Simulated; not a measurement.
## Collinear magnetic orders of 1 ML Cr on Re(0001), fcc site, 1 substrate layers

Aim: find out whether 1 ML Cr on Re(0001), fcc site, 1 substrate layers carries moments, and which collinear order costs least.

Method: PBE; plane-wave spin-polarised DFT, collinear, PAW, relaxation of atoms; PAW set soft_1.

Most raw output is cut from this account.

## 1. Set-up

The cell holds 2 atoms: 1 Re and 1 Cr. Its edges and angles: a = 2.761 Å, b = 2.761 Å, c = 16.130 Å, α = 90.0°, β = 90.0°, γ = 120.0°. pseudomorphic film on a typed substrate lattice, hard-sphere layer spacings, unrelaxed, 14 A of vacuum. Vacuum lies along c.

## 2. Coarse relaxation

The atoms that the input leaves free are moved downhill until their forces fall under the threshold; the cell stays fixed.

input.yaml reads:

```yaml
crystal:
  lattice:
    - [2.7608, 0.0, 0.0]
    - [-1.3804, 2.390923, 0.0]
    - [0.0, 0.0, 16.130037]
  atoms:
    - { symbol: Re, position: [0.0, 0.0, 0.433973] }
    - { symbol: Cr, position: [0.666667, 0.333333, 0.566027], spin: 2.5 }
magnetization:
  spin_polarized: true
kpoints:
  mp_grid: { grid: [10, 10, 1] }
hamiltonian:
  xc: pbe
  pseudopotentials: { kind: paw, paw: { folder: soft_1 } }
scf:
  occupations: { method: fermi_dirac, width: 0.15 }
  lower_state_search: "off"
relax:
  adjacent_minimum: "off"
  f_tol: 0.05
  max_steps: 40
```

On the command line:

```
$ dft run input.yaml --threads 4 --pin off --max-ram 8192MiB --backend cpu --events-out ev --progress --plain --runs-dir out
```

Wall time 6.9 s (4 threads of Arm Neoverse V1, shared host); peak memory 0.42 GiB.

The steps of the relaxation:

```csv
step,energy less that of the first step (eV),largest force component (eV/Å)
1,0.0000,0.9553
2,-0.1098,0.3022
3,-0.1185,0.0299
4,-0.1185,0.0307
```

The run keeps the 6 symmetry operations that it works with, so distortions that break them were not tested.

The atoms that moved most (Å):

```
atom     dx     dy      dz  length
 Re1  0.000  0.000   0.117   0.117
 Cr2  0.000  0.000  -0.117   0.117
```

Final coordinates:

```xyz
2
Lattice="2.7608 0.0000 0.0000 -1.3804 2.3909 0.0000 0.0000 0.0000 16.1300" Properties=species:S:1:pos:R:3
Re    0.0000    0.0000    7.1169
Cr    1.3804    0.7970    9.0131
```

The relaxation ends 59 meV an atom lower, with a largest force component of 0.031 eV/Å.

## 3. Relaxing the structure

Starting from the last geometry, the atoms are relaxed further.

input.yaml, the sections that differ from step 2:

```yaml
crystal:
  lattice:
    - [2.76080004, 0.0, 0.0]
    - [-1.38040002, 2.39092297, 0.0]
    - [0.0, 0.0, 16.130037]
  atoms:
    - { symbol: Re, position: [0.0, 0.0, 0.44122303] }
    - { symbol: Cr, position: [0.66666667, 0.33333333, 0.55877697], spin: 2.5 }
kpoints:
  mp_grid: { grid: [14, 14, 1] }
relax:
  adjacent_minimum: "off"
  f_tol: 0.01
  max_steps: 60
# magnetization, hamiltonian, scf: as in step 2
```

The job ended after 5.5 s (4 threads; peak memory 0.46 GiB; 21 s of CPU time).

No atom moved by 0.005 Å in the relaxation.

## 4. Start 1: ferro +

The first start has every moment pointing the same way.

Edit input.yaml of step 3 so:

```diff
@@ -18,5 +18,6 @@
   lower_state_search: "off"
-relax:
-  adjacent_minimum: "off"
-  f_tol: 0.01
-  max_steps: 60
+checkpoint:
+  write: ground.run
+  compress: false
+  write_wavefunctions: false
+  write_every: 100000
```

Run time: 4.3 s. Hardware: 4 threads; peak memory 0.44 GiB.

Site moment by atom:

| atom | site moment (μB) |
| --- | --- |
| Re1 | -0.09 |
| Cr2 | 1.25 |

The run ends ferromagnetic, with moments up to 1.25 μB.

## 5. Run 2 (antiferro q=(0,1/2,0) +−)

Wavevectors q are in fractions of the reciprocal vectors of the first cell as typed.

Now an order with opposed moments, at the same cutoff and smearing.

The cell is doubled to 4 atoms to hold this order.

input.yaml, the sections that differ from step 4:

```yaml
crystal:
  lattice:
    - [2.76080004, 0.0, 0.0]
    - [-2.76080004, 4.78184594, 0.0]
    - [0.0, 0.0, 16.130037]
  atoms:
    - { symbol: Re, position: [0.0, 0.0, 0.44122303] }
    - { symbol: Re, position: [0.0, 0.5, 0.44122303] }
    - { symbol: Cr, position: [0.66666667, 0.166666665, 0.55877697], spin: 2.5 }
    - { symbol: Cr, position: [0.66666667, 0.666666665, 0.55877697], spin: -2.5 }
kpoints:
  mp_grid: { grid: [14, 7, 1] }
# magnetization, hamiltonian, scf, checkpoint: as in step 4
```

Elapsed: 16 s, on 4 threads; peak memory 0.67 GiB.

Site moment by atom:

| atom | site moment (μB) |
| --- | --- |
| Re1 | -0.03 |
| Re2 | 0.03 |
| Cr3 | 1.53 |
| Cr4 | -1.53 |

The run ends antiferromagnetic, with moments up to 1.53 μB, 6.02 meV an atom below the first run in free energy.

## 6. Energies of the orders

Lowest of the starts tried; no proof of the ground state. Ranking, by row:

```csv
typed order,final state,order kept,energy over the lowest (meV an atom),energy (meV a magnetic atom),largest moment (μB),net moment (μB a cell),atoms
"antiferro q=(0,1/2,0) +-",antiferromagnetic,yes,0,0,1.527,0,4
ferro +,ferromagnetic,yes,6.02,12.04,1.249,1.437,2
```

## 7. What came out

```
lowest state found                : antiferromagnetic (typed antiferro q=(0,1/2,0) +−)
largest site moment in that state : 1.53 μB
net moment a cell in that state   : 0 μB
next state                        : ferromagnetic, 12.0 meV a magnetic atom higher
```

**Reading.** Of the runs that finished, the antiferromagnetic state from the start «antiferro q=(0,1/2,0) +−» lies lowest, with moments up to 1.53 μB, 12 meV a magnetic atom below the next, a ferromagnetic state. A coupling run on the lowest state with moments reads a negative rotation (-20 meV a cell at q = (0.05, 0.00, 0.00) of its cell, a point of a coarse mesh), so another order, collinear or not, may lie lower; for orders in the ranking the self-consistent energies outweigh this reading. These are free energies at a smearing of 0.15 eV.

Caveats: Only free energies at a smearing of 0.15 eV are compared; with states at the Fermi level the differences shift at zero width. Only the starts of this study were tried, which is no proof of the ground state: further patterns and wavevectors are not in the ranking. The program's own search for lower states was off in the run that this rests on.

[Logs and program files are shortened in this print: banners, set-up blocks, solver, clock and traceback lines can be left out without a mark of their own.]

[Logs are printed without paths, hosts, clocks, repeated set-up lines and the standing remarks that a program may print on its own settings, such as how far it seeks lower states.]

[Hosts, paths, dates, database ids (printed as entryN), source tags and the programs' standing remarks are cut or masked in the printed files.]

[Where a cell is said to come from a database of computed structures, the database is the Materials Project.]
